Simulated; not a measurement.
**Al(111) / 3 layers Pt(111) / Al(111): resistance against film thickness**

How does the resistance across the layers grow with the film in Al(111) / 3 layers Pt(111) / Al(111)?

Main program and level: unnamed code; plane-wave DFT, PBE, PAW files; ballistic transport by layer matching (Landauer), zero bias; PAW set soft_1.

## Step 1: Set-up

The cell holds 12 atoms: 9 Al and 3 Pt. Its edges and angles: a = 2.862 Å, b = 2.862 Å, c = 27.410 Å, α = 90.0°, β = 90.0°, γ = 120.0°. It derives from Al and Pt. Regions: lead, 9 atoms (9 Al); films, 3 atoms (3 Pt). The structure is stacked along c, and the current runs across the ab planes.

## Step 2: With 3 layers

The film is laid into the lead at the lead's in-plane lattice, and the cell closes on the lead's own image. The mesh across the current, 30×30, is finer than the density's, because channels open and close sharply across the zone. Energies from -1 to 1 eV in steps of 0.036 eV cover the slope of the Fermi function at 300 K, so the program can form a conductance.

input.yaml reads:

```yaml
crystal:
  lattice:
    - [2.862347037, 0.0, 0.0]
    - [-1.4311735185, 2.4788652485, 0.0]
    - [0.0, 0.0, 27.4097821374]
  atoms:
    - { symbol: Al, position: [0.0, 0.0, 0.0426325273] }
    - { symbol: Al, position: [0.3333333333, 0.6666666667, 0.1278975818] }
    - { symbol: Al, position: [0.6666666667, 0.3333333333, 0.2131626364] }
    - { symbol: Al, position: [0.0, 0.0, 0.2984276909] }
    - { symbol: Pt, position: [0.3333333333, 0.6666666667, 0.379829303] }
    - { symbol: Pt, position: [0.6666666667, 0.3333333333, 0.4573674727] }
    - { symbol: Pt, position: [0.0, 0.0, 0.5349056424] }
    - { symbol: Al, position: [0.3333333333, 0.6666666667, 0.6163072545] }
    - { symbol: Al, position: [0.6666666667, 0.3333333333, 0.7015723091] }
    - { symbol: Al, position: [0.0, 0.0, 0.7868373636] }
    - { symbol: Al, position: [0.3333333333, 0.6666666667, 0.8721024182] }
    - { symbol: Al, position: [0.6666666667, 0.3333333333, 0.9573674727] }
kpoints:
  mp_grid: { grid: [15, 15, 1] }
hamiltonian:
  xc: pbe
  pseudopotentials: { kind: paw, paw: { folder: soft_1 } }
scf:
  occupations: { method: fermi_dirac, width: 0.1 }
output:
  transmission: { leads: [[0, 1]], kmesh: [30, 30], e_range: [-1.0, 1.0], de: 0.036 }
  write_potential: true
  write_density: true
  volumetric_format: npy
  elf: true
```

On the command line:

```bash
$ dft run input.yaml --threads 4 --pin off --max-ram 8192MiB --backend cpu --events-out ev --progress --plain --runs-dir out
```

Numbers of over 12 decimals in the logs are rounded to 6 here.

The program printed:

```text
Engine: dft, x86_64-unknown-linux-gnu
Pseudopotentials: kind: paw
Pseudopotential: Al, paw, valence charge 3, recommended cutoff 420 eV (normal), soft_1/Al.paw
Pseudopotential: Pt, paw, valence charge 18, recommended cutoff 420 eV (normal), soft_1/Pt.paw
Functional definition: PBE
  parameter kappa = 0.804
  parameter beta = 0.066725
  exchange = pbe_x(kappa = kappa, mu = beta*pi^2/3)
  correlation = pbe_c(beta = beta)
Crystal: 12 atoms, lattice volume = 194.483 Å³
Basis set: ecut = 420 eV, 3823 PW (Γ)
Bands: 53, of which v1, the nominal top of the filled ones, is band 41 counted from 1 (40 counted from 0)
Symmetry: 12 space group operations
Space group: P-3m1 (ITA 164), of the structure as read, at distance tolerance 5.8e-5 Å
k-points: 27 of 225
Non-local potential: Al, projectors of the file, l = 0: 2, l = 1: 2, l = 2: 1
Non-local potential: Pt, projectors of the file, l = 0: 3, l = 1: 2, l = 2: 2, l = 3: 1
PAW form: soft (Blöchl's): semilocal exchange-correlation on the pseudo side does not see the compensation charge
PAW one-centre angular grid: Al, 110 points (default); XC on 64 Gauss nodes
PAW one-centre angular grid: Pt, 590 points (default); XC on 64 Gauss nodes
Initial density: superposition of atomic densities (chi_scale 0.1, normalization cell, long waves of neutral atoms (reshape's long-wave potential 20.16 eV rms, cloud 2.57 Å wide))
Initial wavefunctions: pseudopotential atomic-orbital guess
Functional: x = pbe(κ = 0.804, μ = 0.219515), c = pbe(β = 0.066725)
SCF iter   1: F=—  HF=-42430.629086 eV  |F-HF|=—  |Δ(HF+E_count)|=         —  Δρ=1.79e-1  dr2=1.63e3  ethr=3.10e-3  ⟨swp⟩=7.4  Hψ=5991  notcnv=0  defer=1
preconditioner: auto → Kerker (q_TF=auto, 2.358 Å⁻¹)  [metal: Δε(μ)=0.016 eV  Ē_g=6.300 eV  σ=0.100 eV  W_gap=0.04  n_scr=20 (ndim 8)  ℏωp=20.1 eV  f_vac=0.000  D(μ)=7.72/eV (n_scr^D=64)]
SCF iter   2: F=—  HF=-42416.620045 eV  |F-HF|=—  |Δ(HF+E_count)|=    1.40e1  Δρ=7.90e-2  dr2=4.05e2  ethr=3.10e-3  ⟨swp⟩=3.6  Hψ=3204  notcnv=0  defer=26
SCF iter   3: F=—  HF=-42413.096627 eV  |F-HF|=—  |Δ(HF+E_count)|=    3.52e0  Δρ=2.25e-2  dr2=1.85e0  ethr=3.10e-3  ⟨swp⟩=4.3  Hψ=3049  notcnv=0  defer=31
SCF iter   4: F=—  HF=-42412.939520 eV  |F-HF|=—  |Δ(HF+E_count)|=   1.57e-1  Δρ=1.37e-2  dr2=6.67e0  ethr=2.29e-3  ⟨swp⟩=2.0  Hψ=2637  notcnv=0  defer=37  recentre
SCF iter   5: F=—  HF=-42412.882891 eV  |F-HF|=—  |Δ(HF+E_count)|=   5.66e-2  Δρ=4.40e-3  dr2=4.92e-2  ethr=2.29e-3  ⟨swp⟩=1.2  Hψ=1405  notcnv=0  defer=37
SCF iter   6: F=—  HF=-42412.872298 eV  |F-HF|=—  |Δ(HF+E_count)|=   1.06e-2  Δρ=9.14e-4  dr2=2.24e-3  ethr=6.07e-5  ⟨swp⟩=2.3  Hψ=2323  notcnv=0  defer=38
SCF iter   7: F=—  HF=-42412.871703 eV  |F-HF|=—  |Δ(HF+E_count)|=   5.95e-4  Δρ=7.99e-5  dr2=2.69e-4  ethr=2.76e-6  ⟨swp⟩=2.1  Hψ=2038  notcnv=0  defer=38
SCF iter   8: F=—  HF=-42412.871699 eV  |F-HF|=—  |Δ(HF+E_count)|=   4.39e-6  Δρ=3.80e-5  dr2=6.42e-5  ethr=3.32e-7  ⟨swp⟩=1.1  Hψ=1395  notcnv=0  defer=38
SCF iter   9: F=—  HF=-42412.871864 eV  |F-HF|=—  |Δ(HF+E_count)|=   1.65e-4  Δρ=7.17e-6  dr2=9.14e-7  ethr=7.93e-8  ⟨swp⟩=1.0  Hψ=1412  notcnv=0  defer=38
SCF iter  10: F=-42412.871864 eV  HF=-42412.871864 eV  |F-HF|=4.47e-9  |Δ(HF+E_count)|=   1.94e-8  Δρ=1.22e-6  dr2=5.90e-9  ethr=1.23e-10  ⟨swp⟩=10.0  Hψ=4683  notcnv=0
SCF 1 converged in 10 iterations: F = -42412.871864 eV  dr2 = 5.90e-9
  greatest PAW one-centre occupation: 1.000 electrons in one spin orbital (limit 2), on the Pt atom at site 5 (counted from 0), in its partial waves of l = 0
transmission: 353 of 3458 steps passed
transmission: 695 of 3458 steps passed
[...]
transmission: 3458 of 3458 steps passed
SCF converged after 10 iterations
Free energy (F): -42412.871864 eV
Harris-Foulkes:  -42412.871864 eV  (|F-HF|=4.47e-9)
Internal energy: -42412.638509 eV  (E = F + TS)
E sigma→0 (E₀):  -42412.755186 eV
Entropy (-TS):   -0.233355 eV (-19.446 meV/atom)
Fermi energy:    11.494977 eV
--- Per-component energies (eV) ---
  E_band       = -834.264319
  E_kinetic    = 1995.050956
  E_local      = -78029.894092  (includes V_loc(G=0)·N_el)
  E_nonlocal   = 700.560312
  E_hartree    = 38280.832274
  E_xc         = -1036.818889
  E_vxc        = -1077.610129  (∫ρ·V_xc dr)
  E_paw        = -32676.164605  (= ΣΔE_a)
  E_vpaw       = -984.017373  (= ΣTr[D̂ρ^β])
  E_aug_tail   = 0.003323  (compensation charges beyond the density's cutoff)
  E_ewald      = 28353.792212
  E_smearing   = -0.233355  (= −TS)
  E_closure    = -0.000000  (closes the sum)
  Σ components = -42412.871864   (vs F -42412.871864, Δ=0.00e0)
--- Band table (eV; the first three rows and the last of 27) ---
  k-point 0: bands = [... 37 lower, 9.7821, 10.5894, 11.1614, 11.1614, 11.4907, 13.5326, 14.8200, 17.0429, ... 8 higher]
  k-point 1: bands = [... 37 lower, 9.9373, 10.3305, 11.1771, 11.6061, 11.6663, 13.7309, 14.9081, 17.1505, ... 8 higher]
  k-point 2: bands = [... 37 lower, 10.0594, 10.4792, 11.2183, 11.9884, 12.3082, 14.2747, 15.1481, 17.3450, ... 8 higher]
  k-point 26: bands = [... 37 lower, 9.8339, 9.9805, 10.1876, 10.1876, 10.3651, 11.1836, 11.4228, 11.4228, ... 8 higher]
--- Transmission ---
  basis      : 61 plane waves across, 38 finite elements along
  points     : 91, standing for a mesh of 30 x 30
  filling    : by the input's occupations and mesh, since the crystals that have channels conduct as metals do. If one of these is a semiconductor, that mesh has misplaced its level
  energies   : 56 from -1.000000 to 0.980000 eV about the Fermi level, 0.036000 eV apart; the leads are filled to 0.000000 eV, and channels, transmission and decay are at 0.008000 eV
  crystal 0  : Al1, at the sites [0, 1], period 2.3371 Å, over 21.03 Å; its Hamiltonian steps by up to 6.8 meV
    offset         : up to 0.0000 Å between an atom of the period and one for which it stands
    filled         : 19.9 meV over the level at which it is neutral
    channels       : 1.354444e0 a spin
    conductance    : 1.4775e15 S/m² at 300 K; may be off by some 0.0 % by where its bands' edges are placed, 3.8 % from the k-mesh, 0.4 % from the distance to neutral
    slowest decay  : 0.0646 /Å at (0.3000, 0.3000)
  junction   : crystal 0 to crystal 0, -0.70 to 24.37 Å
    transmission   : 6.244487e-1 a spin
    conductance    : 6.8095e14 S/m² at 300 K (6.7751e14 on every other point, 6.8199e14 on every other energy)
    error estimate : 0.2 % from the energy spacing and 0.0 % from band edges of the leads and from resonances (wavevectors taken as independent; lower de), 3.3 % from the k-mesh, 2.8 % from the steps of its leads' Hamiltonians or their offsets (lay more layers), 0.5 % from the distance to neutral
    resistance     : 7.9171e-4 Ω µm² beyond half of each lead's own
```

It took 60 s on 4 threads of Intel Xeon Platinum 8375C at 2.90GHz (Ice Lake), shared host; peak memory 0.71 GiB.

Numbers from this step:

* free energy: -42412.8719 eV
* energy at zero smearing: -42412.7552 eV
* Fermi energy: 11.49 eV
* cell area: 7.095 Å²
* step of the lead's potential: 6.8 meV
* ballistic conductance of the lead: 1.48e15 S/m²
* estimated errors of the lead's conductance: 0, 3.8, 0.4 % (band edges, k-mesh, distance from neutral)
* lead conductance per cell: 1.353 G₀
* conductance of the junction: 6.81e14 S/m²
* junction conductance per cell: 0.6236 G₀
* estimated errors of the junction's conductance: 0.2, 0, 3.3, 2.8, 0.5 % (energy step, band edges, k-mesh, leads' steps, distance from neutral)
* area resistance that the stack adds (contact term taken off, spin by spin): 0.7917 fΩ m²

Per spin. The transmission, zone mean by energy, zero at the Fermi level:

| energy (eV) | transmission, zone mean |
| --- | --- |
| -1.000 | 0.517 |
| -0.892 | 0.503 |
| -0.820 | 0.533 |
| -0.712 | 0.484 |
| -0.640 | 0.501 |
| -0.532 | 0.510 |
| -0.424 | 0.527 |
| -0.388 | 0.554 |
| -0.352 | 0.536 |
| -0.244 | 0.588 |
| -0.136 | 0.586 |
| -0.064 | 0.617 |
| 0.008 | 0.624 |
| 0.044 | 0.634 |
| 0.116 | 0.636 |
| 0.224 | 0.669 |
| 0.332 | 0.682 |
| 0.404 | 0.680 |
| 0.512 | 0.685 |
| 0.620 | 0.686 |
| 0.692 | 0.686 |
| 0.800 | 0.712 |
| 0.872 | 0.725 |
| 0.908 | 0.731 |
| 0.980 | 0.717 |

Per spin. Open channels, zone mean, lead against energy, zero at the Fermi level:

energy (eV), open channels, zone mean, lead and a bar from the least value:
```
   -1.000       1.25 #
   -0.964       1.25 #
   -0.892       1.27 ###
   -0.856       1.28 ####
   -0.784       1.25 #
   -0.748       1.25 #
   -0.676       1.28 ####
   -0.640       1.28 ####
   -0.568       1.27 ###
   -0.532       1.25 #
   -0.460       1.24 
   -0.424       1.25 #
   -0.352       1.25 #
   -0.316       1.31 ######
   -0.244       1.30 ######
   -0.208       1.26 ##
   -0.136       1.29 ####
   -0.100       1.33 ########
   -0.028       1.35 ###########
    0.008       1.35 ###########
    0.080       1.39 ##############
    0.116       1.39 ###############
    0.188       1.42 #################
    0.224       1.44 ###################
    0.296       1.44 ###################
    0.332       1.46 #####################
    0.404       1.44 ###################
    0.440       1.45 ####################
    0.512       1.47 ######################
    0.548       1.48 #######################
    0.620       1.51 ##########################
    0.656       1.51 ##########################
    0.728       1.49 ########################
    0.764       1.48 #######################
    0.836       1.51 ##########################
    0.872       1.52 ###########################
    0.944       1.55 ##############################
    0.980       1.55 ##############################
```

Transmission over k1 and k2. At 0.0080 eV from the Fermi level.

Ten even steps from '_' (0.00) to '@' (1.26), each cell a mean:
```
##%%######++--......--++%%####%%%%::........::..::........::
::##########**==--++==++**########++..........--..::........
..##########**++++++++++++##########**......__..______......
..--############**++++++****##########++......--______::....
__..**==**##########****##########**++++==____....::__::::..
____--==++**######**########****####**++==--____::..__....::
....==**++++**####++++++++++++++**##**++++**--::............
..--**--++++**####**==--====----==**##**++++++==++--........
::####++******####**==--====++==--==**####****++++####--::::
**################**==--==##**++**====++**##############++++
@@%%############**++==--==##==::++**----==**##############%%
####**##############**==--==**++++##==--==++################
::::::==####******######++====++**++==--==**####********##%%
........::==**==++++**####**==----==----==**####**++++--##==
..............----**++**####**====++++++==++####**++++++==..
__::..__......__..++==++**####****######******####++++++--__
__..::::__::::______====++**######################****--++__
..::::..______--::....****##########**++++****########**##--
........______........::%%########**++++++++++**##########**
::....____::__--__......::**########**====**====**##########
**::........::............--%%%%####%%**--::::--++**######%%
@@##--........____........--@@@@%%==--....______..::::--==%%
```
Columns: k1 (b1) from -0.5 to 0.467; rows upwards: k2 (b2) from -0.5 to 0.467.

Open channels over k1 and k2. At 0.0080 eV from the Fermi level.

Ten even steps from '0' (0.33) to '9' (2.00), each cell a mean:
```
984599944489955889999995999999
947999634446699776999996369999
589999333333359998959993235999
599773333333333377795995103199
666443333333333333366666544196
444443333333333333333333999999
763333333333333333333333979999
397333333333333333333333975999
989533333333333333333333499899
939963333333333333333333399679
985994333333333333333333359949
995899434444444444433333448994
999799333333333333333333333697
599959834433433333333333333399
599995933333333333333333333337
699999933333333333333333333333
459344844444333333333333333344
799031079979666333333333336699
399731339975999773333333379999
999995059999958899553333599984
999999979999996677996333999736
999955935955999988955833955889
```
Columns: k1 (b1) from -0.5 to 0.467; rows upwards: k2 (b2) from -0.5 to 0.467.

Electrostatic potential energy in the ca plane at fractional y = 0.000, with atoms of Al and Pt within 0.2 Å of it. With pseudopotentials it is smooth inside the atoms' cores, unlike the true potential.

Ten even steps from '0' (-41 eV) to '9' (14 eV), each cell a mean:
```
97799999999999998689778999999999996100059999
66899989999988999766689998999998998411379988
78999878899877899987899876789876799876899877
99998767899866899999999854589854689999999876
89998777899877899988999865689865789988999877
67899888999988999876789987899987898643689988
86799999999999998678779999999999997200169999
98799999999999998699868999999999996000049999
```
Columns run along c (16.0 Å, from fractional 0.05 to 0.63 of the cell; values clipped at the 3rd and 97th percentile), rows up along a (2.9 Å). Atoms in or near the plane, at fractional coordinates: Al at (0.30, 0.00), Pt at (0.53, 0.00).

Valence density in the ca plane at fractional y = 0.000, with atoms of Al and Pt within 0.2 Å of it. It is the smooth field of the valence electrons, not physical close to the nuclei.

Ten steps, logarithmic in the rise over the least value, from '0' (0 e/Å³) to '9' (11 e/Å³), each cell a mean:
```
01111111111111111100012222211122224899853211
11111111111111111111112233322233323678642211
11111111111111111111112345432345432344322111
11111111111111111111112356533456432222221111
11111111111111111111112345433355432233321111
11111111111111111111112234322334323466532111
01111111111111111110112222211222224789752211
00111111101111111100011122111112225899863211
```
Columns run along c (16.0 Å, from fractional 0.05 to 0.63 of the cell), rows up along a (2.9 Å). Atoms in or near the plane, at fractional coordinates: Al at (0.30, 0.00), Pt at (0.53, 0.00).

ELF in the ca plane at fractional y = 0.000, with atoms of Al and Pt within 0.2 Å of it. It is the smooth field of the valence electrons, not physical close to the nuclei.

Ten even steps from '0' (0.07) to '9' (0.63), each cell a mean:
```
11799997433589899501056433211122334799855787
36888998655799989842476433322233333688755788
99878999888998888988765445433345433344445778
98777779999987777898754466533356532333345657
99778889989988877898764455433356533333345667
68888999767899989975675434332334333466545788
03899997544689999710166433221223334788855788
60799986423578899407046433211122334899854687
```
Columns run along c (16.0 Å, from fractional 0.05 to 0.63 of the cell), rows up along a (2.9 Å). Atoms in or near the plane, at fractional coordinates: Al at (0.30, 0.00), Pt at (0.53, 0.00).

The lead's potential steps by 6.8 meV from period to period, small in itself. The program estimates the junction's conductance to 3.3 % from the k-mesh, 0.5 % from the leads' distance from neutral and 2.8 % from their steps.

By hand: 1/G − 1/G_lead = 1/0.6810 − 1/1.478 = 0.792 fΩ m² with G in 10¹⁵ S/m².

## Step 3: With 5 layers, film layers 5

The stack now holds 5 film layers; the k-mesh follows the cell, and the energies span -0.27 to 0.27 eV.

System of this step: Al(111) / 5 layers Pt(111) / Al(111). The cell holds 15 atoms: 10 Al and 5 Pt. Its edges and angles: a = 2.862 Å, b = 2.862 Å, c = 33.997 Å, α = 90.0°, β = 90.0°, γ = 120.0°. It derives from Al and Pt. Regions: lead, 10 atoms (10 Al); films, 5 atoms (5 Pt). The structure is stacked along c, and the current runs across the ab planes.

input.yaml reads:

```yaml
crystal:
  lattice:
    - [2.862347037, 0.0, 0.0]
    - [-1.4311735185, 2.4788652485, 0.0]
    - [0.0, 0.0, 33.9974873831]
  atoms:
    - { symbol: Al, position: [0.0, 0.0, 0.0343716073] }
    - { symbol: Al, position: [0.3333333333, 0.6666666667, 0.1031148218] }
    - { symbol: Al, position: [0.6666666667, 0.3333333333, 0.1718580364] }
    - { symbol: Al, position: [0.0, 0.0, 0.2406012509] }
    - { symbol: Pt, position: [0.3333333333, 0.6666666667, 0.3062296436] }
    - { symbol: Pt, position: [0.6666666667, 0.3333333333, 0.3687432145] }
    - { symbol: Pt, position: [0.0, 0.0, 0.4312567855] }
    - { symbol: Pt, position: [0.3333333333, 0.6666666667, 0.4937703564] }
    - { symbol: Pt, position: [0.6666666667, 0.3333333333, 0.5562839273] }
    - { symbol: Al, position: [0.0, 0.0, 0.62191232] }
    - { symbol: Al, position: [0.3333333333, 0.6666666667, 0.6906555345] }
    - { symbol: Al, position: [0.6666666667, 0.3333333333, 0.7593987491] }
    - { symbol: Al, position: [0.0, 0.0, 0.8281419636] }
    - { symbol: Al, position: [0.3333333333, 0.6666666667, 0.8968851782] }
    - { symbol: Al, position: [0.6666666667, 0.3333333333, 0.9656283927] }
kpoints:
  mp_grid: { grid: [15, 15, 1] }
hamiltonian:
  xc: pbe
  pseudopotentials: { kind: paw, paw: { folder: soft_1 } }
scf:
  occupations: { method: fermi_dirac, width: 0.1 }
output:
  transmission:
    leads: [[0, 1]]
    kmesh: [30, 30]
    e_range: [-0.27, 0.27]
    de: 0.036
  write_potential: true
  write_density: true
  volumetric_format: npy
```

The program printed:

```text
[...]
Crystal: 15 atoms, lattice volume = 241.225 Å³
Basis set: ecut = 420 eV, 4721 PW (Γ)
Bands: 75, of which v1, the nominal top of the filled ones, is band 60 counted from 1 (59 counted from 0)
Symmetry: 12 space group operations
[...]
k-points: 27 of 225
[...]
--- Transmission ---
  basis      : 61 plane waves across, 48 finite elements along
  points     : 91, standing for a mesh of 30 x 30
[...]
filled         : 26.5 meV over the level at which it is neutral
    channels       : 1.354444e0 a spin
[...]
slowest decay  : 0.0605 /Å at (0.3000, 0.3000)
  junction   : crystal 0 to crystal 0, -1.64 to 30.02 Å
    transmission   : 6.545823e-1 a spin
[...]
resistance     : 7.2405e-4 Ω µm² beyond half of each lead's own
[key lines of the parts left out:]
SCF converged after 11 iterations
Free energy (F): -67999.709628 eV
Fermi energy:    12.742283 eV
```

Elapsed: 38 s, on 4 threads; peak memory 0.94 GiB.

This step gave:

| Quantity | Value |
| --- | --- |
| free energy | -67999.7096 eV |
| energy at zero smearing | -67999.5369 eV |
| Fermi energy | 12.74 eV |
| step of the lead's potential | 7.2 meV |
| estimated errors of the lead's conductance | 0, 3.8, 0.5 % (band edges, k-mesh, distance from neutral) |
| lead conductance per cell | 1.354 G₀ |
| conductance of the junction | 7.14e14 S/m² |
| junction conductance per cell | 0.6539 G₀ |
| estimated errors of the junction's conductance | 0.1, 0, 4.9, 6.4, 1.5 % (energy step, band edges, k-mesh, leads' steps, distance from neutral) |
| area resistance that the stack adds (contact term taken off, spin by spin) | 0.7240 fΩ m² |

Per spin. Transmission, zone mean against energy, zero at the Fermi level:

| energy (eV) | transmission, zone mean |
| --- | --- |
| -0.270 | 0.757 |
| -0.234 | 0.779 |
| -0.198 | 0.693 |
| -0.162 | 0.649 |
| -0.126 | 0.631 |
| -0.090 | 0.619 |
| -0.054 | 0.638 |
| -0.018 | 0.639 |
| 0.018 | 0.655 |
| 0.054 | 0.686 |
| 0.090 | 0.724 |
| 0.126 | 0.740 |
| 0.162 | 0.683 |
| 0.198 | 0.659 |
| 0.234 | 0.645 |
| 0.270 | 0.636 |

The conductance of the junction is 7.1e14 S/m², 4.9 % over the 6.8e14 S/m² of the last finished run, within the error estimates, leads' steps apart, of 3.3 and 4.9 %.

(Part 1 of 2 ends here.)

[Logs are printed without paths, hosts, clocks, repeated set-up lines and the standing remarks that a program may print on its own settings, such as how far it seeks lower states.]

[Hosts, paths, dates, database ids (printed as entryN), source tags and the programs' standing remarks are cut or masked in the printed files.]
